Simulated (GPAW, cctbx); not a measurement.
# TaRu: deformation density and structure factors from DFT

Question: by how much does bonding change the X-ray structure factors of TaRu, how firmly does DFT give the change, and what does a routine refinement make of it?

The structure was built from the caesium chloride structure type, with a starting volume within about 10 % of a database entry's, and then relaxed; it need not be the stable form. All numbers below are calculated.

### 1. Find the equilibrium geometry

The density hangs on the geometry, so cell and atoms are relaxed first, with the symmetry held. The cutoff is set higher than for the density because stress converges slowly with plane waves.

Settings: GPAW 26.7.0, PBE, 570 eV, 6×6×6 k-points, Fermi–Dirac width 0.1 eV, BFGS to 0.03 eV/Å.

```text
cell
1.0
     3.092541244    0.000000000    0.000000000
     0.000000000    3.092541244    0.000000000
     0.000000000    0.000000000    3.092541244
Ta Ru
1 1
Direct
0.000000000 0.000000000 0.000000000
0.500000000 0.500000000 0.500000000
```

```console
$ OMP_NUM_THREADS=1 mpirun -n 4 gpaw python run.py > gpaw.log
```

```text
BFGS:    0      -19.751497        2.170764
BFGS:    1      -19.892399        0.844334
BFGS:    2      -19.920385        0.071398
BFGS:    3      -19.920680        0.002050
cell  3.1749 3.1749 3.1749  90.00 90.00 90.00
volume 32.003 A^3, largest force 0.000 eV/A, largest stress 0.02 GPa
```

After 3 steps the volume has changed by +8.2 % and the energy by -0.169 eV; the largest stress left is 0.02 GPa. It took 11 s on 4 cores of Arm Neoverse V2 (shared host), peak memory 0.71 GiB.

Relaxed structure: Pm-3m (no. 221), a = 3.1749 Å, b = 3.1749 Å, c = 3.1749 Å, α = 90.00°, β = 90.00°, γ = 90.00°.

```csv
atom,mult.,x,y,z
Ta1,1,0,0,0
Ru1,1,1/2,1/2,1/2
```

### 2. The all-electron density

X-rays see the whole electron density, so the PAW density is rebuilt with its core regions. Subtracting spherical free atoms from the same code cancels the cores and leaves the deformation density Δρ, the part due to bonding.

Settings: PBE, 450 eV, 7×7×7 k-points, Fermi–Dirac width 0.1 eV; primitive cell of 2 atoms.

```console
$ OMP_NUM_THREADS=1 mpirun -n 4 gpaw python run.py > gpaw.log
```

```text
|iter:   1|       0s |  -21.141496 | +0.16 |       |
|iter:   2|       0s |  -20.653379 | -2.21 | -1.08 |
|iter:   3|       0s |  -20.018059 | -1.69 | -1.16 |
...
|iter:   7|       1s |  -19.863523c| -4.94 | -2.89 |
|iter:   8|       1s |  -19.863527c| -7.24 | -3.89 |
|iter:   9|       1s |  -19.863528c| -7.48c| -4.32c|
```

```text
grid (32, 32, 32)  electrons 117.000  moved by bonding 0.641 e
deformation density beyond 0.5 A of the nuclei: max 0.055, min -0.398 e/A^3
atom        x       y       z   Voronoi charge  moment
Ta1    0.0000  0.0000  0.0000      0.098       0.00
Ru2    0.5000  0.5000  0.5000     -0.098       0.00
mean inner potential of superposed free atoms 32.938 V
total magnetic moment 0.000 muB
```

Deformation density in a plane through the shortest contact of the Ta atom at the origin, in 0.01 e/Å³ (clipped at ±99); x from -1.6 to 4.3 Å, y from 2.4 down to -2.4 Å:

```text
  .  -3  -3   4   2  -3   .   .  -3   3   3  -4  -2   .   .  -4
 -6  -8  -1   4   2  -1   2 -30 -12   2   3  -3  -5  -2  -7  -8
 -5  -3   1   4   4   4   2  -4   0   4   4   2  -1  -3  -5  -3
  2   2   1  -1   0   2   4   4   4   4   2   4   5   4   2   2
  5   2  -4  -8  -5  -4  -2   3   4  -3 -13  -2   2   3   5   2
  4   1  -6  -6   .  -2  -5   1   4  -5 -36   .  -6  -1   4   0
  5   1  -4   .   .   .  -4   1   5   3   .   .   .   3   5   0
  4   2  -5  -2   .  -5  -6   1   4  -1  -5   . -34  -4   4   1
  4   3  -2  -4  -5  -8  -4   2   5   3   3  -3 -13  -2   4   3
  4   4   4   3   0  -1   1   2   2   4   5   4   2   4   4   4
  0  -4   2   4   4   4   1  -3  -5  -3  -1   3   4   4  -1  -3
-10 -30   1  -1   2   4  -1  -8  -7  -2  -5  -3   4   2 -13 -29
 -2   .   .  -4   2   5  -2  -4   .   .  -2  -4   3   3  -4   .
```

Atoms in or within 0.15 Å of the plane: Ta (0.0, 0.0), Ru (2.8, 0.0) Å. Dots mark points within about 0.45 Å of a nucleus; large values next to them are atomic features.

Ru gains most (-0.10 e) and Ta loses most (+0.10 e), as electronegativity suggests. Along the shortest contact from the Ta atom at the map's origin, Ta–Ru at 2.75 Å, Δρ is +0.04 e/Å³ at the midpoint; the highest value on the line, +0.05, lies at the edge of the range, 0.5 Å from Ru, and is an atomic rather than a bond feature: little piles up between the atoms, as is usual in a metallic crystal, which this run finds. At the midpoints of other shortest contacts it is +0.01 (Ta–Ta, 3.17 Å) and +0.04 (Ru–Ru, 3.17 Å) e/Å³. Point values carry grid noise of about 0.01 e/Å³. The run needed 9 iterations, 4.7 s.

### 3. Structure factors

The Fourier components of Δρ, added to those of the free atoms, give the static X-ray structure factors; the Mott–Bethe relation turns them into the Fourier components V of the potential that fast electrons feel.

```text
static structure factors of the conventional cell: F in electrons, V (Mott-Bethe) in volts
   h  k  l      d  |F| table  |F| free   |F| DFT   change   |V| free  |V| DFT  change %
   0  1  0  3.1749    27.135    27.159    27.161    0.002     2.658    2.655     -0.1
   0  1  1  2.2450    93.898    93.763    93.428   -0.335    16.774   17.015      1.4
   1  1  1  1.8330    25.478    25.366    25.477    0.110     1.749    1.695     -3.0
   0  2  0  1.5874    83.022    82.918    82.791   -0.127    12.301   12.347      0.4
   0  2  1  1.4199    23.848    23.736    23.806    0.070     1.520    1.500     -1.3
   1  2  1  1.2961    75.591    75.568    75.677    0.109     9.969    9.943     -0.3
   0  2  2  1.1225    70.077    70.084    70.181    0.097     8.466    8.449     -0.2
   1  2  2  1.0583    20.928    20.842    20.775   -0.066     1.309    1.319      0.8
   0  3  0  1.0583    20.928    20.842    20.901    0.060     1.309    1.299     -0.7
   0  3  1  1.0040    65.781    65.771    65.731   -0.040     7.396    7.402      0.1
   1  3  1  0.9573    19.699    19.612    19.600   -0.012     1.232    1.234      0.1
   2  2  2  0.9165    62.294    62.245    62.323    0.078     6.587    6.578     -0.1
```

The largest X-ray change is -0.34 e on 011, 0.4 % of |F|. For electrons V goes as (Z − F)/g², so a change of F counts against Z − F, which is small at low angle and wherever the atoms' terms cancel: |V| of 111 moves by -3.0 % (1.75 to 1.70 V) against +0.4 % in |F|. The tabulated Hartree–Fock atoms differ from the free DFT atoms by up to 0.13 e, so the choice of reference atom matters too.

### 4. The functional ladder

The same geometry is run with other functionals, to see whether the bonding signal is larger than the spread between approximations. Free atoms are LDA for LDA and PBE otherwise; meta-GGAs and hybrids keep PBE cores. Any other changed setting is in the row's label.

```
                run  ΔF 011 (e)  ΔF 020 (e)  ΔF 111 (e)  q(Ru) (e)  moved (e)   time
                PBE      -0.335      -0.127      +0.110     -0.098      0.641  4.7 s
                LDA      -0.325      -0.143      +0.110     -0.097      0.614  4.5 s
             revPBE      -0.332      -0.122      +0.110     -0.102      0.643  4.6 s
             r2SCAN      -0.332      -0.117      +0.124     -0.116      0.666  6.6 s
         PBE 300 eV      -0.342      -0.129      +0.114     -0.095      0.659  4.2 s
         PBE 650 eV      -0.335      -0.127      +0.111     -0.098      0.634    6 s
          PBE 3×3×3      -0.344      -0.137      +0.122     -0.107      0.662    4 s
PBE 1×1×1 (unsound)      -0.142      -0.049      -0.062     -0.023      0.530  3.6 s
```

At the base's settings ΔF(011) spans -0.335 to -0.325 e, a spread of 3 % of the PBE value; over the three listed reflections the spread is at most 20 %, so sign and size hold across the functionals. The run marked unsound (k-mesh far too coarse) misses ΔF(011) by 0.193 e. Times are from shared hosts.

### 5. What a spherical-atom refinement makes of it

Routine crystallography fits spherical atoms. To see the bias, intensities are simulated from tabulated atoms plus the DFT change ΔF, so that bonding alone can misfit (1044 reflections of the full sphere, merged to the counts below, to 0.5 Å, 1.5 % proportional noise plus counting noise, assumed isotropic U as listed, Δρ smeared by the mean U) and refined with cctbx over different ranges.

| range | data | R1 | GooF | U Ta1 (true 0.0058) | U Ru1 (true 0.0071) | largest shift (Å) | Δρ max, min (e/Å³) |
| --- | --- | --- | --- | --- | --- | --- | --- |
| all data | 45 | 0.0026 | 1.15 | 0.0058 | 0.0071 | 0.0000 | 0.25, -0.55 |
| low resolution, d > 0.84 | 14 | 0.0028 | 1.42 | 0.0057 | 0.0070 | 0.0000 | 0.19, -0.19 |
| high order, d < 0.75 | 28 | 0.0020 | 0.90 | 0.0058 | 0.0070 | 0.0000 | 0.16, -0.19 |
| occupancies free, d > 0.7 | 21 | 0.0029 | 1.38 | 0.0058 | 0.0069 | 0.0000 | 0.23, -0.39 |

With all data GooF is 1.15, diluted by the many high-angle data; the misfit shows at low resolution; the top residual peak, near noise level, lies 1.10 Å from Ru and 1.65 Å from Ta. No U is off by more than 3 s.u. at low resolution. Symmetry fixes every coordinate, so the shifts are zero by construction. With Ta1 held at 1 and the scale free, the other occupancies refine to Ru1 0.996(0.003), within three s.u. of full.

### 6. Answer

Bonding moves 0.64 e in the primitive cell of TaRu and changes the structure factors of the conventional cell in the table above by at most 0.34 e (011, 0.4 %), and among reflections above 2 % of the strongest by up to 0.4 % (111). The shortest bond, Ta–Ru, has Δρ = +0.04 e/Å³ at its midpoint, with no localised bond charge. At the base's settings ΔF(011) spans -0.335 to -0.325 e, a spread of 3 % of the PBE value; over the three listed reflections the spread is at most 20 %, so sign and size hold across the functionals. With all data GooF is 1.15, diluted by the many high-angle data. Limits: static density, frozen cores, no spin–orbit coupling.

[Outputs are excerpts: Python notices, other lines and further rows are left out; steps that failed or that the build refused (PBEsol, TPSS) are not shown.]

[Logs are printed without paths, hosts, clocks, repeated set-up lines and the standing remarks that a program may print on its own settings, such as how far it seeks lower states.]
